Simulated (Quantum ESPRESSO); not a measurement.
# Carriers in AlN (4H polytype, cell built by hand), part 2 of 6

Wanted: the gap, valleys, effective masses and constant-relaxation-time transport of AlN (4H polytype, cell built by hand).

Quantum ESPRESSO 7.5; DFT PBEsol, scalar-relativistic, plane waves, GBRV ultrasoft pseudopotentials.

So far, gap on the ground-state mesh (eV): step 2 (a first look on a coarse mesh) 3.89.

**3. Relaxation**

Band edges move by tens of meV for each per cent of volume, so cell and ions are relaxed before anything is read from the bands.

Input file relax.in:

```
&control
   calculation = 'vc-relax'
   prefix = 'x'
   outdir = './tmp'
   pseudo_dir = './pseudo'
   tprnfor = .true.
   tstress = .true.
   forc_conv_thr = 2.0d-05
   etot_conv_thr = 1.0d-07
   nstep = 40
/
&system
   ibrav = 0
   nat = 8
   ntyp = 2
   ecutwfc = 45.0
   ecutrho = 270.0
   occupations = 'fixed'
   nbnd = 18
/
&electrons
   conv_thr = 1.0d-11
   mixing_beta = 0.7
   electron_maxstep = 100
/
&ions
/
&cell
   press_conv_thr = 0.1
/
ATOMIC_SPECIES
 Al     26.9815  Al.upf
 N      14.0070  N.upf
CELL_PARAMETERS angstrom
     3.112000000    0.000000000    0.000000000
    -1.556000000    2.695071000    0.000000000
     0.000000000    0.000000000   10.163749000
ATOMIC_POSITIONS crystal
 Al     0.666667000   0.333333000   0.000000000
 Al     0.000000000   0.000000000   0.250000000
 Al     0.333333000   0.666667000   0.500000000
 Al     0.000000000   0.000000000   0.750000000
 N      0.666667000   0.333333000   0.187500000
 N      0.000000000   0.000000000   0.437500000
 N      0.333333000   0.666667000   0.687500000
 N      0.000000000   0.000000000   0.937500000
K_POINTS automatic
 9 9 2 0 0 0
```

Run with:

```console
> OMP_NUM_THREADS=1 mpirun -n 4 pw.x -nk 4 -in relax.in > relax.out
```

The log of the run:

```text
[banner, memory and clock lines left out]
Program PWSCF v.7.5

     Message from routine setup:
     using ibrav=0 with symmetry is DISCOURAGED, use correct ibrav instead

     G-vector sticks info

     bravais-lattice index     =            0
     lattice parameter (alat)  =       5.8808  a.u.
     unit-cell volume          =     575.2549 (a.u.)^3
     number of atoms/cell      =            8
     number of atomic types    =            2
     number of electrons       =        32.00
     number of Kohn-Sham states=           18
     kinetic-energy cutoff     =      45.0000  Ry
     charge density cutoff     =     270.0000  Ry
     scf convergence threshold =      1.0E-11
     mixing beta               =       0.7000
     number of iterations used =            8  plain     mixing
     energy convergence thresh.=      1.0E-07
     force convergence thresh. =      2.0E-05
     press convergence thresh. =      1.0E-01
     Exchange-correlation= SLA  PW   PSX  PSC
                           (   1   4  10   8   0   0   0)
     nstep                     =           40

     celldm(1)=   5.880828  celldm(2)=   0.000000  celldm(3)=   0.000000
     celldm(4)=   0.000000  celldm(5)=   0.000000  celldm(6)=   0.000000

     crystal axes: (cart. coord. in units of alat)
               a(1) = (   1.000000   0.000000   0.000000 )
               a(2) = (  -0.500000   0.866025   0.000000 )
               a(3) = (   0.000000   0.000000   3.265986 )

     reciprocal axes: (cart. coord. in units 2 pi/alat)
               b(1) = (  1.000000  0.577350 -0.000000 )
               b(2) = (  0.000000  1.154701  0.000000 )
               b(3) = (  0.000000 -0.000000  0.306186 )

     PseudoPot. # 1 for Al read from file:
     ./pseudo/Al.upf
     Pseudo is Ultrasoft + core correction, Zval =  3.0
     Using radial grid of  893 points,  3 beta functions with:
                l(1) =   0
                l(2) =   1
                l(3) =   2
     Q(r) pseudized with  8 coefficients,  rinner =    0.900   0.900   0.900
                                                       0.900   0.900

     PseudoPot. # 2 for N  read from file:
     ./pseudo/N.upf
     Pseudo is Ultrasoft + core correction, Zval =  5.0
     Using radial grid of  729 points,  4 beta functions with:
                l(1) =   0
                l(2) =   0
                l(3) =   1
                l(4) =   1
     Q(r) pseudized with  8 coefficients,  rinner =    0.900   0.900   0.900

     atomic species   valence    mass     pseudopotential
     Al                3.00    26.98150     Al( 1.00)
     N                 5.00    14.00700     N ( 1.00)

     12 Sym. Ops. (no inversion) found ( 6 have fractional translation)

   Cartesian axes

     site n.     atom                  positions (alat units)
         1        Al     tau(   1) = (   0.5000005   0.2886748   0.0000000  )
         2        Al     tau(   2) = (   0.0000000   0.0000000   0.8164965  )
         3        Al     tau(   3) = (  -0.0000005   0.5773505   1.6329931  )
         4        Al     tau(   4) = (   0.0000000   0.0000000   2.4494896  )
         5        N      tau(   5) = (   0.5000005   0.2886748   0.6123724  )
         6        N      tau(   6) = (   0.0000000   0.0000000   1.4288690  )
         7        N      tau(   7) = (  -0.0000005   0.5773505   2.2453655  )
         8        N      tau(   8) = (   0.0000000   0.0000000   3.0618620  )

     number of k points=    24
                       cart. coord. in units 2pi/alat
        k(    1) = (   0.0000000   0.0000000   0.0000000), wk =   0.0123457
        k(    2) = (   0.0000000   0.0000000  -0.1530931), wk =   0.0123457
        k(    3) = (   0.0000000   0.1283001   0.0000000), wk =   0.0740741
        k(    4) = (   0.0000000   0.1283001  -0.1530931), wk =   0.0740741
        k(    5) = (   0.0000000   0.2566001   0.0000000), wk =   0.0740741
        k(    6) = (   0.0000000   0.2566001  -0.1530931), wk =   0.0740741
        k(    7) = (   0.0000000   0.3849002   0.0000000), wk =   0.0740741
        k(    8) = (   0.0000000   0.3849002  -0.1530931), wk =   0.0740741
        k(    9) = (   0.0000000   0.5132003   0.0000000), wk =   0.0740741
        k(   10) = (   0.0000000   0.5132003  -0.1530931), wk =   0.0740741
        k(   11) = (   0.1111111   0.1924501   0.0000000), wk =   0.0740741
        k(   12) = (   0.1111111   0.1924501  -0.1530931), wk =   0.0740741
        k(   13) = (   0.1111111   0.3207502   0.0000000), wk =   0.1481481
        k(   14) = (   0.1111111   0.3207502  -0.1530931), wk =   0.1481481
        k(   15) = (   0.1111111   0.4490502   0.0000000), wk =   0.1481481
        k(   16) = (   0.1111111   0.4490502  -0.1530931), wk =   0.1481481
[...]
Dense  grid:    43217 G-vectors     FFT dimensions: (  32,  32, 108)

     Smooth grid:    23543 G-vectors     FFT dimensions: (  25,  25,  90)

     Initial potential from superposition of free atoms

     starting charge      31.9906, renormalised to      32.0000
     Starting wfcs are   32 randomized atomic wfcs

     per-process dynamical memory:    39.0 Mb

     Self-consistent Calculation

     iteration #  1     ecut=    45.00 Ry     beta= 0.70
     Davidson diagonalization with overlap
     ethr =  1.00E-02,  avg # of iterations =  2.5

     total energy              =    -106.89937768 Ry
     estimated scf accuracy    <       2.28547788 Ry

     iteration #  2     ecut=    45.00 Ry     beta= 0.70
     Davidson diagonalization with overlap
     ethr =  7.14E-03,  avg # of iterations =  2.0

     total energy              =    -107.66107673 Ry
     estimated scf accuracy    <       1.50605496 Ry

     iteration #  3     ecut=    45.00 Ry     beta= 0.70
     Davidson diagonalization with overlap
     ethr =  4.71E-03,  avg # of iterations =  2.0

     total energy              =    -107.86341653 Ry
     estimated scf accuracy    <       0.02414159 Ry

     iteration #  4     ecut=    45.00 Ry     beta= 0.70
     Davidson diagonalization with overlap
     ethr =  7.54E-05,  avg # of iterations =  4.0

     total energy              =    -107.87782777 Ry
     estimated scf accuracy    <       0.02558093 Ry

     iteration #  5     ecut=    45.00 Ry     beta= 0.70
     Davidson diagonalization with overlap
     ethr =  7.54E-05,  avg # of iterations =  1.1

     total energy              =    -107.87681048 Ry
     estimated scf accuracy    <       0.00713986 Ry

     iteration #  6     ecut=    45.00 Ry     beta= 0.70
     Davidson diagonalization with overlap
     ethr =  2.23E-05,  avg # of iterations =  3.0

     total energy              =    -107.87785829 Ry
[...]
atomic species   valence    mass     pseudopotential
     Al                3.00    26.98150     Al( 1.00)
     N                 5.00    14.00700     N ( 1.00)

     12 Sym. Ops. (no inversion) found ( 6 have fractional translation)

   Cartesian axes

     site n.     atom                  positions (alat units)
         1        Al     tau(   1) = (   0.4988309   0.2879996  -0.0006178  )
         2        Al     tau(   2) = (  -0.0000000  -0.0000000   0.8037661  )
         3        Al     tau(   3) = (  -0.0000005   0.5760000   1.6150869  )
         4        Al     tau(   4) = (   0.0000000   0.0000000   2.4194707  )
         5        N      tau(   5) = (   0.4988309   0.2879996   0.6082663  )
         6        N      tau(   6) = (  -0.0000000  -0.0000000   1.4160687  )
         7        N      tau(   7) = (  -0.0000005   0.5760000   2.2239709  )
         8        N      tau(   8) = (  -0.0000000  -0.0000000   3.0317734  )

     number of k points=    24
                       cart. coord. in units 2pi/alat
[...]
k(   17) = (   0.1113716   0.5787040   0.0000000), wk =   0.0740741
        k(   18) = (   0.1113716   0.5787040  -0.1547312), wk =   0.0740741
        k(   19) = (   0.2227433   0.3858027   0.0000000), wk =   0.0740741
        k(   20) = (   0.2227433   0.3858027  -0.1547312), wk =   0.0740741
        k(   21) = (   0.2227433   0.5144036   0.0000000), wk =   0.1481481
        k(   22) = (   0.2227433   0.5144036  -0.1547312), wk =   0.1481481
        k(   23) = (   0.3341149   0.5787040   0.0000000), wk =   0.0246914
        k(   24) = (   0.3341149   0.5787040  -0.1547312), wk =   0.0246914

     Dense  grid:    42459 G-vectors     FFT dimensions: (  32,  32, 100)

     Smooth grid:    23253 G-vectors     FFT dimensions: (  25,  25,  90)

     Initial potential from superposition of free atoms

     starting charge      31.9906, renormalised to      32.0000
     Starting wfcs are   32 randomized atomic wfcs

     per-process dynamical memory:    43.7 Mb

     Self-consistent Calculation

[...]
total energy              =    -107.87912204 Ry
[...]
iteration # 11     ecut=    45.00 Ry     beta= 0.70
     Davidson diagonalization with overlap
     ethr =  5.97E-09,  avg # of iterations =  2.0

     total energy              =    -107.87912262 Ry
     estimated scf accuracy    <       0.00000002 Ry

     iteration # 12     ecut=    45.00 Ry     beta= 0.70
     Davidson diagonalization with overlap
     ethr =  5.52E-11,  avg # of iterations =  4.2

     total energy              =    -107.87912259 Ry
     estimated scf accuracy    <       0.00000012 Ry

     iteration # 13     ecut=    45.00 Ry     beta= 0.70
     Davidson diagonalization with overlap
     ethr =  5.52E-11,  avg # of iterations =  3.2

     total energy              =    -107.87912262 Ry
     estimated scf accuracy    <          2.9E-09 Ry

     iteration # 14     ecut=    45.00 Ry     beta= 0.70
     Davidson diagonalization with overlap
     ethr =  8.95E-12,  avg # of iterations =  2.0

     total energy              =    -107.87912262 Ry
     estimated scf accuracy    <          2.8E-09 Ry

     iteration # 15     ecut=    45.00 Ry     beta= 0.70
     Davidson diagonalization with overlap
     ethr =  8.69E-12,  avg # of iterations =  2.0

     total energy              =    -107.87912262 Ry
     estimated scf accuracy    <          3.8E-12 Ry

     iteration # 16     ecut=    45.00 Ry     beta= 0.70
     Davidson diagonalization with overlap
     ethr =  1.00E-13,  avg # of iterations =  4.0

     total energy              =    -107.87912262 Ry
     estimated scf accuracy    <          3.3E-11 Ry

     iteration # 17     ecut=    45.00 Ry     beta= 0.70
     Davidson diagonalization with overlap
     ethr =  1.00E-13,  avg # of iterations =  2.0

     total energy              =    -107.87912262 Ry
     estimated scf accuracy    <          1.0E-12 Ry

     iteration # 18     ecut=    45.00 Ry     beta= 0.70
     Davidson diagonalization with overlap
     ethr =  1.00E-13,  avg # of iterations =  1.0

     End of self-consistent calculation

[...]
k =-0.0000-0.0000-0.1547 (  2908 PWs)   bands (ev):

[...]
k = 0.0000 0.5144 0.0000 (  2890 PWs)   bands (ev):

[...]
k = 0.0000 0.5144-0.1547 (  2890 PWs)   bands (ev):

[...]
k = 0.1114 0.1929 0.0000 (  2875 PWs)   bands (ev):

[...]
k = 0.1114 0.1929-0.1547 (  2886 PWs)   bands (ev):

[...]
k = 0.1114 0.3215 0.0000 (  2889 PWs)   bands (ev):

[...]
k = 0.1114 0.3215-0.1547 (  2884 PWs)   bands (ev):

[...]
k = 0.1114 0.4501 0.0000 (  2889 PWs)   bands (ev):

[...]
k = 0.1114 0.4501-0.1547 (  2900 PWs)   bands (ev):

[...]
k = 0.1114 0.5787 0.0000 (  2908 PWs)   bands (ev):

[...]
11.1921  11.9552

          k = 0.1114 0.5787-0.1547 (  2894 PWs)   bands (ev):

[...]
11.7204  11.7204

          k = 0.2227 0.3858 0.0000 (  2874 PWs)   bands (ev):

[...]
12.6885  12.9152

          k = 0.2227 0.3858-0.1547 (  2886 PWs)   bands (ev):

[...]
12.7852  12.7852

          k = 0.2227 0.5144 0.0000 (  2881 PWs)   bands (ev):

    -5.9995  -5.7184  -5.6945  -5.4336   1.6086   1.9245   2.3243   2.6827
     3.4662   3.4843   4.1186   4.2332   4.8987   5.2901   5.7279   6.0011
    12.1130  12.8460

          k = 0.2227 0.5144-0.1547 (  2888 PWs)   bands (ev):

    -5.9123  -5.9123  -5.5107  -5.5107   1.8178   1.8178   2.3538   2.3538
     3.5553   3.5553   4.2588   4.2588   5.0187   5.0187   5.8744   5.8744
    12.3259  12.3259

          k = 0.3341 0.5787 0.0000 (  2868 PWs)   bands (ev):

    -5.6438  -5.6006  -5.5910  -5.5910   2.1006   2.2255   2.2255   2.5988
     2.5989   3.1324   4.0642   4.0642   4.5168   5.3327   5.3327   6.0922
    12.6159  12.6159

          k = 0.3341 0.5787-0.1547 (  2880 PWs)   bands (ev):

    -5.6224  -5.6224  -5.5909  -5.5909   2.0614   2.0614   2.4895   2.4895
     3.0790   3.0790   3.5611   3.5611   5.4124   5.4124   5.5577   5.5577
    12.3595  12.3595

     highest occupied, lowest unoccupied level (ev):     6.8781   10.8913

!    total energy              =    -107.87912262 Ry
     estimated scf accuracy    <          1.6E-13 Ry

     The total energy is the sum of the following terms:
     one-electron contribution =      -4.27645707 Ry
     hartree contribution      =      22.46212646 Ry
     xc contribution           =     -39.13865686 Ry
     ewald contribution        =     -86.92613516 Ry

     convergence has been achieved in  18 iterations

     Forces acting on atoms (cartesian axes, Ry/au):

     atom    1 type  1   force =    -0.00000000   -0.00000000   -0.00001280
     atom    2 type  1   force =     0.00000000    0.00000000    0.00000113
     atom    3 type  1   force =    -0.00000000   -0.00000000   -0.00001280
     atom    4 type  1   force =     0.00000000    0.00000000    0.00000113
     atom    5 type  2   force =     0.00000000   -0.00000000   -0.00000098
     atom    6 type  2   force =    -0.00000000    0.00000000    0.00001265
     atom    7 type  2   force =    -0.00000000    0.00000000   -0.00000098
     atom    8 type  2   force =     0.00000000   -0.00000000    0.00001265

     Total force =     0.000026     Total SCF correction =     0.000000

     Computing stress (Cartesian axis) and pressure

          total   stress  (Ry/bohr**3)                   (kbar)     P=        0.10
   0.00000045   0.00000000  -0.00000000            0.07        0.00       -0.00
   0.00000000   0.00000045  -0.00000000            0.00        0.07       -0.00
   0.00000000   0.00000000   0.00000105            0.00        0.00        0.16

     XML data file, charge density, pseudopotentials, collected wavefunctions
```

Run time: 46 s. Hardware: 4 MPI ranks of Arm Neoverse V2, shared host; peak memory 0.08 GiB.

Step by step:

```csv
step,energy less that of the first step (eV),largest force (eV/Å),volume (Å³)
1,0.0000,0.2520,85.24
2,-0.0161,0.1398,83.97
3,-0.0179,0.0661,83.87
4,-0.0189,0.0265,83.91
5,-0.0190,0.0103,83.94
6,-0.0190,0.0017,83.95
7,-0.0190,0.0002,83.95
8,-0.0186,0.0003,83.95
```

```csv
"conventional cell, symmetrised",before,after,change
a (Å),3.112,3.105,-0.2 %
b (Å),3.112,3.105,-0.2 %
c (Å),10.164,10.056,-1.1 %
volume (Å³/atom),10.66,10.49,-1.5 %
```

The atoms that moved most (Å, as changes of fractional coordinates times the final cell):

```csv
atom,dx,dy,dz,length
Al2,0.000,0.000,-0.013,0.013
Al4,0.000,0.000,-0.013,0.013
N5,0.000,0.000,0.007,0.007
N7,0.000,0.000,0.007,0.007
N6,0.000,0.000,0.007,0.007
N8,0.000,0.000,0.007,0.007
```

This step gave:

```yaml
free_energy: -1467.7702 eV
energy_per_atom: -183.4713 eV
volume_per_atom: 10.49 Å³
pressure: 0.01 GPa
gap_on_the_ground_state_mesh: 4.013 eV
```

The relaxation ends with a largest force of 3.3e-4 eV/Å.

(Continued in part 3 of 6.)

[Launcher and loader lines and one remark on files are left out of these logs.]

[Logs are printed without paths, hosts, clocks, repeated set-up lines and the standing remarks that a program may print on its own settings, such as how far it seeks lower states.]

[Hosts, paths, dates, database ids (printed as entryN), source tags and the programs' standing remarks are cut or masked in the printed files.]
